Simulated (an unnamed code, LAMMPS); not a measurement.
# Which site? In in place of Cd in amorphous Cd12Hg24S36 (72 atoms), part 2 of 3

Aim: make In in place of Cd at several sites of amorphous Cd12Hg24S36 (72 atoms), relax each, and compare their energies.

unnamed code; Kohn-Sham DFT, LDA, PAW (set soft_1), plane waves.

The cell: 12 Cd, 24 Hg and 36 S. The quench rate of 300 K/ps is orders of magnitude faster than experiment. The starting topology of bonds comes from the classical model. The Brillouin zone is sampled at Γ only, in a cell whose shortest periodic width is 12 Å. No spin–orbit coupling is included.

So far. Step 2 (Single point at the start): The r.m.s. force at the start is 0.37 eV/Å. Step 3 (Relaxation): The relaxation converged after 45 steps, 19.5 eV below its start, with a largest force component of 0.029 eV/Å.

## 4. Single point at the relaxed geometry

One more single point at the end of the walk gives the fuller output and checks the residual forces.

File input.yaml:

```yaml
crystal:
  lattice:
    - [12.3485, 0.0, 0.0]
    - [0.0, 12.3485, 0.0]
    - [0.0, 0.0, 12.3485]
  atoms:
    - { symbol: Cd, position: [0.23708, 0.70588, 0.79967] }
    - { symbol: Cd, position: [0.83046, 0.27951, 0.23034] }
    - { symbol: Cd, position: [0.29423, 0.59635, 0.3446] }
    - { symbol: Cd, position: [0.47515, 0.78972, 0.1957] }
    - { symbol: Cd, position: [0.20192, 0.29387, 0.44608] }
    - { symbol: Cd, position: [0.51553, 0.75459, 0.52684] }
    [... 60 atom lines left out ...]
    - { symbol: S, position: [0.42564, 0.26816, 0.01383] }
    - { symbol: S, position: [0.90831, 0.55828, 0.70332] }
    - { symbol: S, position: [0.51916, 0.74969, 4.0e-05] }
    - { symbol: S, position: [0.75539, 0.2008, 0.04788] }
    - { symbol: S, position: [0.91299, 0.82418, 0.12601] }
    - { symbol: S, position: [0.66431, 0.47457, 0.95764] }
kpoints:
  mp_grid: { grid: [1, 1, 1] }
hamiltonian:
  xc: lda
  pseudopotentials: { kind: paw, paw: { folder: soft_1 }, xc_functional: pbe }
scf:
  occupations: { method: fermi_dirac, width: 0.05 }
output:
  forces: true
  stress: true
  populations: true
  dos:
    method: { smearing: { sigma: 0.1 } }
    de: 0.1
    projected: { site_lists: { Cd: [Cd], Hg: [Hg], S: [S] } }
  eigenvalues: true
  write_density: true
  write_potential: true
  volumetric_format: npy
  elf: true
```

Started as:

```sh
$ dft run input.yaml --threads 4 --pin off --max-ram 15872MiB --backend cpu --events-out ev --progress --plain --runs-dir out
```

Numbers of over 12 decimals in the logs are rounded to 6 here.

The program printed:

```text
[...]
Crystal: 72 atoms, lattice volume = 1882.967 Å³
Basis set: ecut = 420 eV, 36785 PW (Γ)
Bands: 562, of which v1, the nominal top of the filled ones, is band 468 counted from 1 (467 counted from 0)
Symmetry: 1 space group operations
[...]
k-points: 1
[...]
SCF iter   1: F=—  HF=-453319.221752 eV  |F-HF|=—  |Δ(HF+E_count)|=         —  Δρ=3.37e-2  dr2=5.38e1  ethr=3.10e-3  ⟨swp⟩=6.0  Hψ=2252  notcnv=0  defer=30
[...]
SCF iter  12: F=-453305.045019 eV  HF=-453305.045019 eV  |F-HF|=4.07e-10  |Δ(HF+E_count)|=   1.19e-8  Δρ=6.86e-7  dr2=1.84e-8  ethr=1.07e-11  ⟨swp⟩=19.0  Hψ=5064  notcnv=0
SCF 1 converged in 12 iterations: F = -453305.045019 eV  dr2 = 1.84e-8
[...]
SCF converged after 12 iterations
Free energy (F): -453305.045019 eV
[...]
Internal energy: -453305.044464 eV  (E = F + TS)
E sigma→0 (E₀):  -453305.044741 eV
Entropy (-TS):   -0.000555 eV (-0.008 meV/atom)
Fermi energy:    7.557383 eV
[...]
--- Forces (eV/Å), atoms counted from 1 ---
  atom   1  Cd     0.00020409     0.00182506    -0.01374991
  atom   2  Cd     0.00199623     0.01115087     0.01923451
  atom   3  Cd    -0.00858764    -0.00327428    -0.01055221
  atom   4  Cd     0.00590696    -0.00837358    -0.00045654
  atom   5  Cd    -0.00906027    -0.00662968     0.00680105
  atom   6  Cd     0.01361385    -0.00533273     0.00496335
  atom   7  Cd    -0.00311546    -0.00672054     0.01217940
  atom   8  Cd    -0.00964969     0.00604202    -0.00512530
  atom   9  Cd     0.02736807    -0.00959969    -0.01123338
  atom  10  Cd    -0.01283465    -0.00612628     0.00653611
  atom  11  Cd    -0.00514163     0.02800113     0.00207855
  atom  12  Cd     0.00526276     0.01002264    -0.00352183
  atom  13  Hg    -0.00305110    -0.00492447     0.00256895
  atom  14  Hg    -0.00637807    -0.00084449    -0.00685892
[...]
atom  71  S      0.00811130    -0.00740076    -0.00385813
  atom  72  S      0.00208668     0.00468038     0.00826851
  max |Σ_I F_I| component: 7.64e-5 eV/Å
--- Stress (GPa, compression-positive) ---
       -1.885215       0.022395      -0.046528
        0.022395      -1.234059       0.792906
       -0.046528       0.792906      -1.931214
  P = ⅓ Tr σ = -1.6835 GPa (-16.835 kbar)
--- Band table (eV) ---
[...]
--- Löwdin populations: 72 sites ---
  site symbol       q [e]
     0     Cd     18.9089
     1     Cd     18.9632
     2     Cd     18.7858
[...]
71      S      6.4236
  spilling = 0.008654 (of n_electrons = 936.000000)
```

Run time: 30 s. Hardware: 4 threads of Intel Xeon Platinum 8488C (Sapphire Rapids), shared host; peak memory 2.8 GiB; 1.9 min of CPU time.

The run gave:

| Item | Value |
| --- | --- |
| free energy | -453305.0450 eV |
| free energy per atom | -6295.9034 eV/atom |
| SCF cycles | 12 |
| pressure | -1.683 GPa |
| r.m.s. force component | 0.00828 eV/Å |
| longest force | 0.0311 eV/Å |
| Fermi energy | 7.557 eV |
| gap (highest filled to lowest empty level) | 0.8112 eV |
| spilling of the projection | 0.008654 |

Density of states as counts of states in windows of 1 eV (from the Fermi level), total and the larger projections:

```
from (eV)  to (eV)  total   Hg d   S p   Cd d  Hg s   S s
      -14      -13   26.8    1.8   0.3    0.4   2.4  20.8
      -13      -12   33.2    1.6   0.3    1.2   1.0  28.1
      -12      -11    6.0    0.3   0.7    0.3   0.1   4.5
      -11      -10    0.0    0.0   0.0    0.0   0.0   0.0
      -10       -9    0.4    0.0   0.0    0.4   0.0   0.0
       -9       -8  122.1    9.8   6.5  103.2   1.0   1.1
       -8       -7  104.1   83.0   9.1    8.1   1.2   1.7
       -7       -6  123.1  112.6   5.1    1.9   1.1   1.7
       -6       -5   36.9   14.9  11.5    0.8   6.8   1.1
       -5       -4   38.2    4.8  19.6    0.7   7.9   1.9
       -4       -3   33.2    2.2  24.5    0.6   2.3   1.1
       -3       -2   50.5    2.9  41.6    0.8   1.4   0.7
       -2       -1   54.6    3.3  46.1    0.9   1.2   0.4
       -1        0   12.8    0.7  10.1    0.2   0.8   0.1
        0        1    2.8    0.1   1.1    0.0   0.8   0.2
        1        2   34.6    0.7  13.3    0.1   9.6   1.7
        2        3   32.2    0.4   9.9    0.1   5.6   0.8
        3        4   35.1    0.2   5.4    0.0   1.8   0.3
        4        5   34.3    0.1   2.4    0.0   0.7   0.1
```

Between -26 and -14 eV lie 6 more states.

The stored curve holds about 648 of the 936 electrons; the rest, give or take the few that broadening carries across the Fermi level, lie in deeper levels below its range.

The levels nearest the highest filled one (over half full), pooled over k-points and spins:

```
level less the highest filled one (eV)  occupation
                                -0.524           2
                                -0.452           2
                                -0.420           2
                                -0.250           2
                                -0.213           2
                                     0        2.00
                                 0.811       0.001
                                  1.46           0
                                  1.59           0
                                  1.64           0
                                  1.67           0
                                  1.78           0
```

Electrostatic potential energy in the ac plane at fractional y = 0.278, with atoms of Cd and Hg and S within 0.2 Å of it. With pseudopotentials it is smooth inside the atoms' cores, unlike the true potential.

Ten even steps from '0' (-29 eV) to '9' (13 eV), each cell a mean:
```
99878899999984112799999999888999999
96313788999998878999999987422589999
85102688899999999999999973000058999
98656889999999999999999973000058999
88788999999999999999999987312489999
43368999999999999999999999888899997
10037999987888999999999999889999986
31258998621368999999999998888999987
77789998300058999999999999888999998
78899998622379999999999999999999987
36899988888899999999999999999987763
36898644578999999988889999999854553
78986311247999999987789999999865677
99986310147998889988889999999998899
99998543468987788999999999999999999
99999878899987789999987789999999999
99986457899888899999863468875568999
99971004886445899999975678631124799
99974126852112589999998898620013799
99998888852002489998878899753236899
99999999974334789986445789987789999
99999999998877778875334688889999999
99999999999984002687556888778999999
99999999999971000588888998889999999
```
Columns run along a (12.3 Å; values clipped at the 3rd and 97th percentile), rows up along c (12.3 Å). Atoms in or near the plane, at fractional coordinates: Cd at (0.83, 0.23), Cd at (0.20, 0.45), Cd at (0.34, 0.19), Hg at (0.79, 0.87), S at (0.43, 0.01).

ELF in the ac plane at fractional y = 0.278, with atoms of Cd and Hg and S within 0.2 Å of it. It is the smooth field of the valence electrons, not physical close to the nuclei.

Values, 13 rows by 16 columns, each cell a mean:
```
0.84 0.81 0.57 0.20 0.10 0.53 0.83 0.81 0.50 0.07 0.09 0.25 0.34 0.27 0.11 0.25
0.77 0.71 0.65 0.26 0.16 0.08 0.28 0.29 0.10 0.01 0.15 0.39 0.59 0.47 0.22 0.22
0.34 0.41 0.27 0.12 0.09 0.09 0.12 0.07 0.01 0.01 0.14 0.31 0.40 0.37 0.18 0.17
0.45 0.41 0.16 0.36 0.64 0.45 0.21 0.09 0.02 0.01 0.09 0.23 0.28 0.27 0.10 0.31
0.35 0.28 0.13 0.70 0.60 0.70 0.33 0.09 0.04 0.02 0.06 0.16 0.23 0.18 0.08 0.24
0.71 0.43 0.11 0.43 0.73 0.63 0.19 0.07 0.07 0.10 0.07 0.07 0.14 0.43 0.48 0.63
0.75 0.41 0.28 0.44 0.22 0.16 0.21 0.14 0.24 0.29 0.15 0.03 0.30 0.81 0.73 0.70
0.18 0.13 0.33 0.55 0.24 0.52 0.80 0.48 0.20 0.22 0.25 0.15 0.12 0.51 0.51 0.21
0.06 0.39 0.56 0.39 0.15 0.43 0.73 0.45 0.13 0.64 0.83 0.67 0.17 0.15 0.12 0.07
0.18 0.73 0.75 0.72 0.26 0.31 0.23 0.12 0.16 0.70 0.75 0.51 0.32 0.61 0.28 0.21
0.15 0.52 0.78 0.53 0.30 0.71 0.34 0.12 0.13 0.24 0.25 0.16 0.27 0.48 0.26 0.23
0.04 0.07 0.16 0.12 0.17 0.30 0.48 0.53 0.23 0.34 0.24 0.41 0.54 0.32 0.13 0.08
0.19 0.22 0.09 0.03 0.13 0.71 0.53 0.57 0.50 0.20 0.20 0.59 0.70 0.50 0.10 0.03
```
Columns run along a (12.3 Å), rows up along c (12.3 Å). Atoms in or near the plane, at fractional coordinates: Cd at (0.83, 0.23), Cd at (0.20, 0.45), Cd at (0.34, 0.19), Hg at (0.79, 0.87), S at (0.43, 0.01).

Filled and empty levels are parted by 0.811 eV (at Γ alone); a local or semilocal functional tends to put such gaps too low. In a disordered cell it changes from sample to sample, and tail or defect levels can set it. The largest share in the top eV of filled states is S p (86 % of the projected weight), and in the lowest eV of empty states S p (47 % of the projected weight).

## 5. In on a site of Cd, site Cd1

The site has 3 bonded neighbours (S3) at 2.53 Å on average, by cutoffs that count no bonds between two metal atoms or like ions. The change is made in the relaxed cell and the atoms are relaxed again.

input.yaml, the sections that differ from step 4:

```yaml
crystal:
  lattice:
    - [12.3485, 0.0, 0.0]
    - [0.0, 12.3485, 0.0]
    - [0.0, 0.0, 12.3485]
  atoms:
    - { symbol: In, position: [0.23708, 0.70588, 0.79967] }
    - { symbol: Cd, position: [0.83046, 0.27951, 0.23034] }
    - { symbol: Cd, position: [0.29423, 0.59635, 0.3446] }
    - { symbol: Cd, position: [0.47515, 0.78972, 0.1957] }
    [... atom lines 5 to 72 left out ...]
output:
  forces: true
  eigenvalues: true
relax:
  f_tol: 0.05
  max_steps: 90
# kpoints, hamiltonian, scf: as in step 4
```

The program printed:

```text
[...]
Crystal: 72 atoms, lattice volume = 1882.967 Å³
Basis set: ecut = 420 eV, 36785 PW (Γ)
Bands: 558, of which v1, the nominal top of the filled ones, is band 465 counted from 1 (464 counted from 0)
Symmetry: 1 space group operations
[...]
k-points: 1
[...]
SCF iter   1: F=—  HF=-450657.388393 eV  |F-HF|=—  |Δ(HF+E_count)|=         —  Δρ=3.33e-2  dr2=5.10e1  ethr=3.10e-3  ⟨swp⟩=6.0  Hψ=2231  notcnv=0  defer=27
[...]
SCF iter   8: F=—  HF=-450643.875435 eV  |F-HF|=—  |Δ(HF+E_count)|=   3.77e-4  Δρ=9.03e-5  dr2=4.22e-4  ethr=2.13e-7  ⟨swp⟩=2.0  Hψ=804  notcnv=0  defer=69
SCF iter   9: F=-450643.875302 eV  HF=-450643.875345 eV  |F-HF|=4.34e-5  |Δ(HF+E_count)|=   9.02e-5  Δρ=3.58e-5  dr2=5.34e-5  ethr=6.73e-9  ⟨swp⟩=13.0  Hψ=3598  notcnv=0
SCF 1 converged in 9 iterations: F = -450643.875302 eV  dr2 = 5.34e-5
[...]
relax step   1: F+E_penalty+E_count = -450643.87530163 eV  Δ(F+E_penalty+E_count) = +0.000e0 eV  max|allowed force component| = 4.009e-1 eV/Å  Δτ_max = 0.0000 Å  (9 SCF iters, dr2 threshold 6.25e-5 eV, accepted)
[...]
relax step   2: F+E_penalty+E_count = -450643.98195171 eV  Δ(F+E_penalty+E_count) = -1.067e-1 eV  max|allowed force component| = 3.438e-1 eV/Å  Δτ_max = 0.1527 Å  (7 SCF iters, dr2 threshold 1.00e-5 eV, accepted)
[...]
relax step   3: F+E_penalty+E_count = -450644.03890784 eV  Δ(F+E_penalty+E_count) = -5.696e-2 eV  max|allowed force component| = 9.614e-2 eV/Å  Δτ_max = 0.0596 Å  (6 SCF iters, dr2 threshold 7.39e-6 eV, accepted)
relax step   4: F+E_penalty+E_count = -450644.05240340 eV  Δ(F+E_penalty+E_count) = -1.350e-2 eV  max|allowed force component| = 7.108e-2 eV/Å  Δτ_max = 0.0343 Å  (8 SCF iters, accepted)
relax step   5: F+E_penalty+E_count = -450644.05037458 eV  Δ(F+E_penalty+E_count) = +2.029e-3 eV  max|allowed force component| = 1.173e-1 eV/Å  Δτ_max = 0.2000 Å  (10 SCF iters, rejected (line search))
[...]
relax step   6: F+E_penalty+E_count = -450644.07107142 eV  Δ(F+E_penalty+E_count) = -1.867e-2 eV  max|allowed force component| = 3.519e-2 eV/Å  Δτ_max = 0.0973 Å  (9 SCF iters, accepted)
SCF converged after 9 iterations
Free energy (F): -450644.071071 eV
[...]
Internal energy: -450644.001745 eV  (E = F + TS)
E sigma→0 (E₀):  -450644.036408 eV
Entropy (-TS):   -0.069327 eV (-0.963 meV/atom)
Fermi energy:    7.869764 eV
[...]
Σ components = -450644.071071   (vs F -450644.071071, Δ=0.00e0)
--- Forces (eV/Å), atoms counted from 1 ---
  atom   1  In     0.01260405     0.00924149    -0.01192592
  atom   2  Cd     0.00098852     0.00804848     0.00833355
  atom   3  Cd     0.02107600    -0.00533326     0.00058818
  atom   4  Cd     0.02096893    -0.01864733    -0.01167944
[...]
atom  72  S     -0.00403460    -0.00511408    -0.00084722
  max |Σ_I F_I| component: 6.71e-5 eV/Å
--- Band table (eV) ---
[...]
--- Relaxed structure (6 steps of the walk, 5 accepted, 0 SCFs on fresh bases) ---
  F+E_penalty+E_count = -450644.07107142 eV   max|allowed force component| = 3.519e-2 eV/Å
  atoms:
    - { symbol: In, position: [0.241481, 0.715708, 0.798719] }
    - { symbol: Cd, position: [0.831229, 0.277133, 0.234683] }
    - { symbol: Cd, position: [0.297732, 0.598169, 0.346629] }
    - { symbol: Cd, position: [0.477731, 0.790445, 0.195956] }
[...]
- { symbol: S, position: [0.665833, 0.474758, 0.956312] }
```

It took 2 min on 4 threads; peak memory 2.9 GiB.

The relaxation converged after 6 steps, 0.196 eV below its start, with a largest force component of 0.035 eV/Å.

Local excerpt of 10 atoms (numbers count through the whole input) about the In atom, after relaxation; x, y, z are measured from there.

```
atom      x      y      z  distance (Å)
 In1   0.00   0.00   0.00          0.00
 S45  -2.10   0.61   1.16          2.47
 S52   1.03  -2.29   0.39          2.54
 S57  -0.58  -0.42  -2.45          2.55
Hg33   1.33   2.11  -1.18          2.76
Hg36   1.68   1.91   1.57          2.99
 S43   1.29  -1.05  -3.17          3.58
Cd12  -1.54   1.96  -3.03          3.92
 Cd7  -3.48  -1.53   1.21          3.99
Hg21   2.99  -1.91   1.83          3.99
```

The largest move is 0.23 Å, by Hg36.

## 6. In on a site of Cd, site Cd5

The site has 5 bonded neighbours (S5) at 2.68 Å on average. 

Input and log are left out; they have the form of those shown for this kind of step.

It took 5.6 min on 4 threads of Intel Xeon Platinum 8488C (Sapphire Rapids), shared host; peak memory 2.9 GiB.

The relaxation converged after 18 steps, 0.542 eV below its start, with a largest force component of 0.016 eV/Å.

The surroundings of the In atom, after relaxation, nearest first, numbered as they follow in the input and with coordinates relative to it.

```
atom      x      y      z  distance (Å)
 In5   0.00   0.00   0.00          0.00
 S38  -0.81   2.27  -0.59          2.48
 S42  -0.60  -0.72  -2.36          2.54
 S63   1.07   0.22   2.47          2.70
 S54   2.33  -1.13  -0.75          2.70
 S50  -2.39  -0.95   1.09          2.79
Cd11   1.70  -0.10  -3.12          3.55
Hg35   1.47  -3.41  -0.33          3.73
Hg15  -1.90  -2.79  -1.81          3.83
Hg20  -2.29   2.89   1.22          3.88
Hg31  -1.80  -0.79   3.37          3.90
 S48  -3.80   0.51   0.80          3.92
```

The largest move is 0.97 Å, by Cd2.

## 7. In on a site of Cd, site Cd11

The site has 4 bonded neighbours (S4) at 2.52 Å on average. 

Input and log are left out; they have the form of those shown for this kind of step.

Run time: 7.8 min. Hardware: 4 threads of Intel Xeon Platinum 8488C (Sapphire Rapids), shared host; peak memory 2.9 GiB.

The relaxation converged after 24 steps, 0.874 eV below its start, with a largest force component of 0.021 eV/Å.

Local excerpt of 11 atoms (numbers count through the whole input) about the In atom, after relaxation; x, y, z are measured from there.

```
atom      x      y      z  distance (Å)
In11   0.00   0.00   0.00          0.00
 S67   1.17  -0.28  -2.10          2.42
 S42  -2.35  -0.52   0.49          2.46
 S55   0.37   2.45   0.01          2.47
 S54   0.62  -0.79   2.33          2.53
 Cd5  -1.86   0.22   2.97          3.50
 Cd9   3.50   0.23  -1.26          3.73
 S62   3.71   0.67   1.21          3.96
Hg25   1.59  -2.80  -2.37          4.00
Hg35  -0.27  -3.01   2.68          4.04
Hg21   1.48   3.15  -2.10          4.06
```

The largest move is 1.09 Å, by Hg27.

(Continued in part 3 of 3.)

[Logs are printed without paths, hosts, clocks, repeated set-up lines and the standing remarks that a program may print on its own settings, such as how far it seeks lower states.]

[Hosts, paths, dates, database ids (printed as entryN), source tags and the programs' standing remarks are cut or masked in the printed files.]
